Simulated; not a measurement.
# The stack of arsenene under 1T-HfS2, shifted by a third of the diagonal between two gates, part 3 of 3

How does the stack of arsenene under 1T-HfS2, shifted by a third of the diagonal take up charge from its gate?

Plane-wave DFT, PBE-D3(BJ), built-in PAW (the session's first sound run).

So far. Step 6 (Gated layer, added electrons 4×10¹³ per cm²): Against the uncharged case this takes +1.60 V.

### 7. Gated layer, added electrons 7×10¹³ per cm²

The input, input.yaml:

```yaml
crystal:
  lattice:
    - [3.5974412177, 0.0, 0.0]
    - [-1.7987206089, 3.1154754832, 0.0]
    - [0.0, 0.0, 44.9724151333]
  atoms:
    - { symbol: As, position: [0.6666666667, 0.3333333333, 0.4180340314] }
    - { symbol: As, position: [0.3333333333, 0.6666666667, 0.4489204283] }
    - { symbol: S, position: [0.0, 0.0, 0.5168222039] }
    - { symbol: Hf, position: [0.3333333333, 0.6666666667, 0.5494634135] }
    - { symbol: S, position: [0.6666666667, 0.3333333333, 0.5819659686] }
  periodic: [true, true, false]
  symmetry: { detect: true }
total_charge: -0.078454
kpoints:
  mp_grid: { grid: [60, 60, 1] }
  band_path:
    path: [[0, 0, 0], [0.5, 0, 0], [0.33333333, 0.33333333, 0], [0, 0, 0]]
    npoints: 16
hamiltonian:
  xc: pbe
  dispersion: d3bj
scf:
  occupations: { method: fermi_dirac, width: 0.05 }
  convergence: { dr2_threshold: 1.0e-10 }
output:
  forces: true
  eigenvalues: true
  write_potential: true
  write_density: true
  volumetric_format: npy
external_charges:
  - { charge: 0, barrier: 10, axis: 3, height: 29.672, sigma: 0.25 }
  - { charge: 0.039227, axis: 3, height: 31.172, sigma: 0.5 }
  - { charge: 0, barrier: 10, axis: 3, height: 15.3, sigma: 0.25 }
  - { charge: 0.039227, axis: 3, height: 13.8, sigma: 0.5 }
```

Command:

```
dft run input.yaml --threads 8 --pin off --max-ram 12288MiB --backend cpu --events-out ev --progress --plain --runs-dir out
```

Numbers of over 12 decimals in the logs are rounded to 6 here.

What it wrote:

```text
[...]
Crystal: 5 atoms, lattice volume = 504.039 Å³
Basis set: ecut = 420 eV, 9715 PW (Γ), exchange–correlation on 50×50×640 points (8 copies of the dense FFT grid, shifted against one another)
Bands: 41, of which v1, the nominal top of the filled ones, is band 34 counted from 1 (33 counted from 0)
Symmetry: 6 space group operations
[...]
k-points: 331 of 3600 (time reversal used)
[...]
--- Band table (eV; the first three rows and the last of 331) ---
  k-point 0: bands = [... 30 lower, -3.6662, -3.2690, -3.0774, -3.0774, -1.5557, -1.5557, -1.1219, -0.7298, ... 3 higher]
  k-point 1: bands = [... 30 lower, -3.6756, -3.2767, -3.1159, -3.0864, -1.5522, -1.5443, -1.0916, -0.7105, ... 3 higher]
  k-point 2: bands = [... 30 lower, -3.7031, -3.3343, -3.1861, -3.1131, -1.5437, -1.5106, -1.0181, -0.6491, ... 3 higher]
  k-point 330: bands = [... 30 lower, -5.7122, -5.6538, -5.1012, -4.9130, -1.0854, -0.7635, -0.0823, 0.0379, ... 3 higher]
[key lines of the parts left out:]
SCF converged after 13 iterations
Free energy (F): -27244.102462 eV
Fermi energy:    -2.475719 eV
```

Wall time 4.8 min (8 threads of Arm Neoverse N1, shared host); peak memory 4.5 GiB.

Against the uncharged case this takes +2.78 V.

### 8. Gated layer, added electrons 11×10¹³ per cm²

input.yaml, as its differences from that of step 7:

```diff
@@ -13,3 +13,3 @@
   symmetry: { detect: true }
-total_charge: -0.078454
+total_charge: -0.123286
 kpoints:
@@ -33,4 +33,4 @@
   - { charge: 0, barrier: 10, axis: 3, height: 29.672, sigma: 0.25 }
-  - { charge: 0.039227, axis: 3, height: 31.172, sigma: 0.5 }
+  - { charge: 0.061643, axis: 3, height: 31.172, sigma: 0.5 }
   - { charge: 0, barrier: 10, axis: 3, height: 15.3, sigma: 0.25 }
-  - { charge: 0.039227, axis: 3, height: 13.8, sigma: 0.5 }
+  - { charge: 0.061643, axis: 3, height: 13.8, sigma: 0.5 }
```

What it wrote:

```text
[...]
Crystal: 5 atoms, lattice volume = 504.039 Å³
Basis set: ecut = 420 eV, 9715 PW (Γ), exchange–correlation on 50×50×640 points (8 copies of the dense FFT grid, shifted against one another)
Bands: 41, of which v1, the nominal top of the filled ones, is band 34 counted from 1 (33 counted from 0)
Symmetry: 6 space group operations
[...]
k-points: 331 of 3600 (time reversal used)
[...]
--- Band table (eV; the first three rows and the last of 331) ---
  k-point 0: bands = [... 30 lower, -2.1756, -2.0127, -1.8294, -1.8294, -0.0412, -0.0412, 0.1798, 0.6992, ... 3 higher]
  k-point 1: bands = [... 30 lower, -2.1850, -2.0225, -1.8637, -1.8384, -0.0381, -0.0298, 0.2174, 0.7106, ... 3 higher]
  k-point 2: bands = [... 30 lower, -2.2124, -2.0901, -1.9195, -1.8649, -0.0305, 0.0035, 0.3141, 0.7471, ... 3 higher]
  k-point 330: bands = [... 30 lower, -4.2358, -4.1879, -3.8664, -3.5968, 0.1735, 0.7444, 1.4062, 1.5203, ... 3 higher]
[key lines of the parts left out:]
SCF converged after 13 iterations
Free energy (F): -27244.189114 eV
Fermi energy:    -0.936929 eV
```

The job ended after 4.8 min (8 threads; peak memory 4.5 GiB; 38 min of CPU time).

Running mean over a fixed 2.7 Å (it still follows the layers) of the planar mean; beyond a gate it holds the 10 eV model barrier. Electron's electrostatic potential energy less the Fermi level against z:

| z (Å) | electron's electrostatic potential energy less the Fermi level (eV) |
| --- | --- |
| 4 | 10.8 |
| 5 | 10.8 |
| 6 | 10.8 |
| 7 | 10.8 |
| 8 | 10.8 |
| 9 | 10.8 |
| 10 | 10.8 |
| 11 | 10.8 |
| 12 | 10.8 |
| 13 | 10.9 |
| 14 | 10.8 |
| 15 | 8.12 |
| 16 | 5.21 |
| 17 | 2.37 |
| 18 | -0.0132 |
| 19 | -2.94 |
| 20 | -2.88 |
| 21 | 0.101 |
| 22 | 0.238 |
| 23 | -3.01 |
| 24 | -7.92 |
| 25 | -8.47 |
| 26 | -5.33 |
| 27 | -0.331 |
| 28 | 3.17 |
| 29 | 5.69 |
| 30 | 8.53 |
| 31 | 11.2 |
| 32 | 11.2 |
| 33 | 11.1 |
| 34 | 11.1 |
| 35 | 11.1 |
| 36 | 11.1 |
| 37 | 11.1 |
| 38 | 11.1 |
| 39 | 11.1 |
| 40 | 11.1 |
| 41 | 11.1 |

Against the uncharged case this takes +4.32 V.

### 9. Gated layer, added electrons -2×10¹³ per cm²

input.yaml, the sections that differ from step 8:

```yaml
total_charge: 0.022416
output:
  forces: true
  eigenvalues: true
  dos: { projected: true, e_range: [-3, 3], de: 0.01 }
  write_potential: true
  write_density: true
  volumetric_format: npy
  elf: true
external_charges:
  - { charge: 0, barrier: 10, axis: 3, height: 29.672, sigma: 0.25 }
  - { charge: -0.011208, axis: 3, height: 31.172, sigma: 0.5 }
  - { charge: 0, barrier: 10, axis: 3, height: 15.3, sigma: 0.25 }
  - { charge: -0.011208, axis: 3, height: 13.8, sigma: 0.5 }
# crystal, kpoints, hamiltonian, scf: as in step 8
```

What it wrote:

```text
[...]
Crystal: 5 atoms, lattice volume = 504.039 Å³
Basis set: ecut = 420 eV, 9715 PW (Γ), exchange–correlation on 50×50×640 points (8 copies of the dense FFT grid, shifted against one another)
Bands: 41, of which v1, the nominal top of the filled ones, is band 34 counted from 1 (33 counted from 0)
Symmetry: 6 space group operations
[...]
k-points: 331 of 3600 (time reversal used)
[...]
--- Band table (eV; the first three rows and the last of 331) ---
  k-point 0: bands = [... 30 lower, -6.9635, -6.2213, -6.0684, -6.0684, -4.8939, -4.8939, -4.2682, -3.8491, ... 3 higher]
  k-point 1: bands = [... 30 lower, -6.9731, -6.2270, -6.1098, -6.0774, -4.8900, -4.8823, -4.2519, -3.8152, ... 3 higher]
  k-point 2: bands = [... 30 lower, -7.0010, -6.2889, -6.1776, -6.1041, -4.8804, -4.8482, -4.2117, -3.7185, ... 3 higher]
  k-point 330: bands = [... 30 lower, -8.9557, -8.8882, -8.0506, -7.9567, -4.0924, -4.0872, -3.3816, -3.2343, ... 3 higher]
[key lines of the parts left out:]
SCF converged after 16 iterations
Free energy (F): -27243.666525 eV
Fermi energy:    -6.041736 eV
```

The job ended after 5.6 min (8 threads; peak memory 4.5 GiB; 44 min of CPU time).

The density of states has structure finer than the step of the table below, so its rows give means over 0.2 eV, whole bins alone (the curve runs from -3 to 1.99 eV). Peaks (eV: height): -2.58: 5.30, -2.35: 10.4, -2.02: 6.29, -1.53: 10.0, -1.47: 5.34, -0.14: 12.3, 1.18: 3.47.

The density of states by energy, zero at the Fermi level; means over each step:

energy (eV), density of states (states/eV a cell) and a bar:
```
     -2.8        2.6 ################
     -2.6        3.5 ######################
     -2.4        4.8 ##############################
     -2.2        4.5 ############################
     -2.0        4.6 #############################
     -1.8        3.4 #####################
     -1.6        4.3 ###########################
     -1.4        3.1 ###################
     -1.2        2.0 ############
     -1.0        1.7 ##########
     -0.8        1.3 ########
     -0.6        1.3 ########
     -0.4        1.5 #########
     -0.2        2.9 ##################
      0.0        0.1 
      0.2        0.5 ##
      0.4        1.0 ######
      0.6        1.1 ######
      0.8        1.2 #######
      1.0        1.5 #########
      1.2        2.2 ##############
      1.4        1.8 ###########
      1.6        1.4 #########
      1.8        2.4 ###############
```

Against the uncharged case this takes -0.78 V.

### 10. Gated layer, added electrons -6×10¹³ per cm²

input.yaml, as its differences from that of step 9:

```diff
@@ -13,3 +13,3 @@
   symmetry: { detect: true }
-total_charge: 0.022416
+total_charge: 0.067246
 kpoints:
@@ -35,4 +35,4 @@
   - { charge: 0, barrier: 10, axis: 3, height: 29.672, sigma: 0.25 }
-  - { charge: -0.011208, axis: 3, height: 31.172, sigma: 0.5 }
+  - { charge: -0.033623, axis: 3, height: 31.172, sigma: 0.5 }
   - { charge: 0, barrier: 10, axis: 3, height: 15.3, sigma: 0.25 }
-  - { charge: -0.011208, axis: 3, height: 13.8, sigma: 0.5 }
+  - { charge: -0.033623, axis: 3, height: 13.8, sigma: 0.5 }
```

What it wrote:

```text
[...]
Crystal: 5 atoms, lattice volume = 504.039 Å³
Basis set: ecut = 420 eV, 9715 PW (Γ), exchange–correlation on 50×50×640 points (8 copies of the dense FFT grid, shifted against one another)
Bands: 41, of which v1, the nominal top of the filled ones, is band 34 counted from 1 (33 counted from 0)
Symmetry: 6 space group operations
[...]
k-points: 331 of 3600 (time reversal used)
[...]
--- Band table (eV; the first three rows and the last of 331) ---
  k-point 0: bands = [... 30 lower, -8.2861, -7.6487, -7.5681, -7.5681, -6.2185, -6.2185, -5.6327, -5.2834, ... 3 higher]
  k-point 1: bands = [... 30 lower, -8.2957, -7.6636, -7.5997, -7.5771, -6.2145, -6.2069, -5.6102, -5.2560, ... 3 higher]
  k-point 2: bands = [... 30 lower, -8.3236, -7.7706, -7.6212, -7.6037, -6.2049, -6.1728, -5.5569, -5.1728, ... 3 higher]
  k-point 330: bands = [... 30 lower, -10.2946, -10.1701, -9.5289, -9.4224, -5.5380, -5.4170, -4.7041, -4.5762, ... 3 higher]
[key lines of the parts left out:]
SCF converged after 17 iterations
Free energy (F): -27243.366241 eV
Fermi energy:    -7.549606 eV
```

Wall time 5.8 min (8 threads); peak memory 4.5 GiB; 46 min of CPU time.

Against the uncharged case this takes -2.29 V.

### 11. The series together

This step: plane-wave DFT, PBE-D3(BJ), built-in PAW; charging by gates.

The potential behind each gate is read from every run and counted from the uncharged case.

Voltage on the gate against the layer's Fermi level, from the uncharged case, mean of the two gates. Table of gate voltage by added electrons:

| added electrons (10¹³ per cm²) | gate voltage (V) |
| --- | --- |
| -6.00 | -2.29 |
| -2.00 | -0.783 |
| 0.00 | 0 |
| 1.00 | 0.399 |
| 2.00 | 0.803 |
| 4.00 | 1.60 |
| 7.00 | 2.78 |
| 11.00 | 4.32 |

Charge step over voltage step between neighbouring densities. Table of total capacitance by added electrons:

| added electrons (10¹³ per cm²) | total capacitance (µF/cm²) |
| --- | --- |
| -4.00 | 4.25 |
| -1.00 | 4.09 |
| 0.50 | 4.02 |
| 1.50 | 3.97 |
| 3.00 | 4.00 |
| 5.50 | 4.08 |
| 9.00 | 4.16 |

By hand: 10¹³ electrons per cm² are 0.001 e/Å², which by Gauss's law end a field of 0.181 V/Å. At 11×10¹³ electrons per cm², shared by two gates, the field towards a gate is 0.995 V/Å, which over the 5 Å from the outer atoms would drop 4.98 V; the run needs 4.32 V.

### 12. A changed input

This step: plane-wave DFT, PBE-D3(BJ), built-in PAW.

An input spoilt on purpose, to show how the run answers: it repeats the earlier run at 1 × 10¹³ added electrons per cm² with scf.occupations from method: fermi_dirac, width: 0.05 to method: fixed, and scf.max_iter set to 80.

input.yaml, the sections that differ from step 10:

```yaml
total_charge: -0.011208
scf:
  occupations: { method: fixed }
  convergence: { dr2_threshold: 1.0e-10 }
  max_iter: 80
output:
  forces: true
  eigenvalues: true
  write_potential: true
  write_density: true
  volumetric_format: npy
external_charges:
  - { charge: 0, barrier: 10, axis: 3, height: 29.672, sigma: 0.25 }
  - { charge: 0.005604, axis: 3, height: 31.172, sigma: 0.5 }
  - { charge: 0, barrier: 10, axis: 3, height: 15.3, sigma: 0.25 }
  - { charge: 0.005604, axis: 3, height: 13.8, sigma: 0.5 }
# crystal, kpoints, hamiltonian: as in step 10
```

What it wrote:

```text
Error: inconsistent input (total_charge, scf.occupations.method): -0.011208 gives a fractional electron count (68.011) which fixed/explicit occupations and the σ = 0 step fill (a smearing width below the step floor) cannot realise — use a smearing method with a finite width, such as fermi_dirac, or give a charge that leaves a whole count
```

Run time: 0.08 s. Hardware: 8 threads; peak memory 0.09 GiB.

The input was rejected at the start.

The program's message: “Error: inconsistent input (total_charge, scf.occupations.method): -0.011208 gives a fractional electron count (68.011) which fixed/explicit occupations and the σ = 0 step fill (a smearing width below …”

The fault put into the input: fixed occupations, which need whole filled bands.

### 13. The same run with other settings: hamiltonian.hubbard

This step: plane-wave DFT, PBE-D3(BJ), built-in PAW, but for the change named below.

Another changed input: it repeats the earlier run at 1 × 10¹³ added electrons per cm² with hamiltonian.hubbard to sites: [species: Hf, l: d, u_eff: 6.0], double_counting: fll.

input.yaml, as its differences from that of step 12:

```diff
@@ -22,6 +22,6 @@
   dispersion: d3bj
+  hubbard: { sites: [{ species: Hf, l: d, u_eff: 6.0 }], double_counting: fll }
 scf:
-  occupations: { method: fixed }
+  occupations: { method: fermi_dirac, width: 0.05 }
   convergence: { dr2_threshold: 1.0e-10 }
-  max_iter: 80
 output:
```

What it wrote:

```text
As: projections on atomic orbitals take those of the free atom [Ar] 3d10 4s2 4p3, of charge +0.00 (hamiltonian.pseudopotentials.projection_atoms); the dataset's partial waves leave at most 1.7e-6 of an orbital's norm unspanned inside its sphere
S: projections on atomic orbitals take those of the free atom [Ne] 3s2 3p4, of charge +0.00 (hamiltonian.pseudopotentials.projection_atoms); the dataset's partial waves leave at most 1.6e-7 of an orbital's norm unspanned inside its sphere
Hf: projections on atomic orbitals take those of the free atom [Kr 4d10] 4f14 5s2 5p6 5d2 6s2, of charge +0.00 (hamiltonian.pseudopotentials.projection_atoms); the dataset's partial waves leave at most 4.9e-5 of an orbital's norm unspanned inside its sphere
[...]
Crystal: 5 atoms, lattice volume = 504.039 Å³
Basis set: ecut = 420 eV, 9715 PW (Γ), exchange–correlation on 50×50×640 points (8 copies of the dense FFT grid, shifted against one another)
Bands: 41, of which v1, the nominal top of the filled ones, is band 34 counted from 1 (33 counted from 0)
Symmetry: 6 space group operations
[...]
k-points: 331 of 3600 (time reversal used)
[...]
SCF iter   1: F=—  HF=-27239.995492 eV  |F-HF|=—  |Δ(HF+E_count)|=         —  Δρ=2.61e-2  dr2=6.00e0  ethr=3.10e-3  ⟨swp⟩=16.7  Hψ=95041  notcnv=0  defer=5
[...]
SCF iter  17: F=-27238.473634 eV  HF=-27238.473634 eV  |F-HF|=1.16e-10  |Δ(HF+E_count)|=   5.64e-9  Δρ=1.10e-7  dr2=6.23e-11  ethr=1.00e-12  ⟨swp⟩=25.2  Hψ=137475  notcnv=0
SCF 1 converged in 17 iterations: F = -27238.473634 eV  dr2 = 6.23e-11
[...]
SCF converged after 17 iterations
Free energy (F): -27238.473634 eV
[...]
Internal energy: -27238.471517 eV  (E = F + TS)
E sigma→0 (E₀):  -27238.472576 eV
Entropy (-TS):   -0.002117 eV (-0.423 meV/atom)
Fermi energy:    -3.970159 eV
[...]
--- Forces (eV/Å), atoms and charges each counted from 1 ---
  atom   1  As     0.00000000     0.00000000     0.03592228
  atom   2  As    -0.00000000    -0.00000000    -0.04124692
  atom   3  S      0.00000000     0.00000000    -0.37717199
  atom   4  Hf     0.00000000     0.00000000    -0.06253105
  atom   5  S      0.00000000     0.00000000     0.45320121
  external charge   1     0.00000000     0.00000000     0.00392167
  external charge   2     0.00000000     0.00000000    -0.00025343
  external charge   3     0.00000000     0.00000000    -0.01209420
  external charge   4     0.00000000     0.00000000     0.00025320
  max |Σ_I F_I| component, the external charges' with the atoms': 7.79e-7 eV/Å
--- Band table (eV; the first three rows and the last of 331) ---
  k-point 0: bands = [... 30 lower, -6.1362, -5.1474, -4.9214, -4.9214, -2.8766, -2.7883, -2.7883, -2.3916, ... 3 higher]
  k-point 1: bands = [... 30 lower, -6.1422, -5.1499, -4.9660, -4.9304, -2.8384, -2.7875, -2.7795, -2.3811, ... 3 higher]
  k-point 2: bands = [... 30 lower, -6.1601, -5.1783, -5.0671, -4.9572, -2.7961, -2.7536, -2.7300, -2.3474, ... 3 higher]
  k-point 330: bands = [... 30 lower, -8.0519, -7.9940, -6.9254, -6.8665, -2.9039, -2.0113, -1.6148, -1.5079, ... 3 higher]
Occupation matrices written to <dir>
```

Wall time 6.1 min (8 threads); peak memory 7.2 GiB.

Numbers from this step:

| Item | Value |
| --- | --- |
| energy at zero smearing | -27238.4726 eV |
| potential beyond the upper barrier and gate, less the barrier, from the Fermi level | 3.906 eV |

Electronic bands along the path, in eV, zero at the Fermi level:

| point | band 31 | band 32 | band 33 | band 34 | band 35 | band 36 | band 37 | band 38 |
| --- | --- | --- | --- | --- | --- | --- | --- | --- |
| Γ | -2.17 | -1.18 | -0.95 | -0.95 | 1.09 | 1.18 | 1.18 | 1.58 |
| halfway | -2.92 | -2.79 | -2.10 | -1.29 | 0.52 | 0.90 | 2.34 | 2.46 |
| M | -3.59 | -3.29 | -2.83 | -2.43 | 0.09 | 1.04 | 2.13 | 3.04 |
| halfway | -4.14 | -3.62 | -3.38 | -2.47 | 0.87 | 1.80 | 2.52 | 2.79 |
| K | -4.08 | -4.02 | -2.96 | -2.90 | 1.07 | 1.96 | 2.36 | 2.46 |
| halfway | -3.58 | -3.24 | -2.77 | -1.29 | 1.28 | 1.37 | 2.00 | 2.54 |
| Γ | -2.17 | -1.18 | -0.95 | -0.95 | 1.09 | 1.18 | 1.18 | 1.58 |

Force by atom:

| atom | x (eV/Å) | y (eV/Å) | z (eV/Å) | size |
| --- | --- | --- | --- | --- |
| As1 | 0.000 | 0.000 | 0.036 | 0.036 |
| As2 | 0.000 | 0.000 | -0.041 | 0.041 |
| S3 | 0.000 | 0.000 | -0.377 | 0.377 |
| Hf4 | 0.000 | 0.000 | -0.063 | 0.063 |
| S5 | 0.000 | 0.000 | 0.453 | 0.453 |

| quantity | this run | earlier run | difference |
| --- | --- | --- | --- |
| potential beyond the upper barrier and gate, less the barrier, from the Fermi level (eV) | 3.906 | 4.867 | -0.96 |

It moves by -0.961 eV.

The path shows an indirect gap of 1.04 eV (valence top at Γ, conduction bottom at M). The least direct gap is 1.80 eV.

### 14. What came out

```yaml
gap_with_uncharged_gates: 0.178 eV
gate_voltage_at_6x1e13_holes_per_cm2: -2.29 V
gate_voltage_at_11x1e13_electrons_per_cm2: +4.32 V
total_capacitance_near_9x1e13_electrons_per_cm2: 4.16 µF/cm²
```

What this shows: Putting 11×10¹³ electrons per cm² on the layer takes +4.32 V on the gates; how far the Fermi level moves against the bands is taken for single layers without spin and with an even electron count alone. Plates 5 Å apart on both sides would give 3.54 µF/cm² in vacuum; the computed total runs from 4.0 to 4.25 µF/cm². A value over that of the plates means that the screening charge has its centre outside the outer atoms; a low density of states works the other way. The smearing of 0.05 eV is not small against the gap, so carriers at low density are thermal. Few carriers sample few k-points, so the slopes at the lowest densities depend on the mesh and on the temperature. The gates are charged sheets behind model barriers, not atoms. Spin-orbit coupling is left out, which matters for the bands of elements this heavy.

[Logs are printed without paths, hosts, clocks, repeated set-up lines and the standing remarks that a program may print on its own settings, such as how far it seeks lower states.]

[Hosts, paths, dates, database ids (printed as entryN), source tags and the programs' standing remarks are cut or masked in the printed files.]

[Maps of the electrostatic potential energy from the program leave out the sawtooth potential of an applied field or a dipole correction, so their vacuum need not be flat; planar profiles and work functions include it.]

[The density of states shown here was stored with 400 of the rows of the run's finer table, so its peaks can read low, often by over a quarter, or be missed, and its means over a window can be off by a tenth or more.]
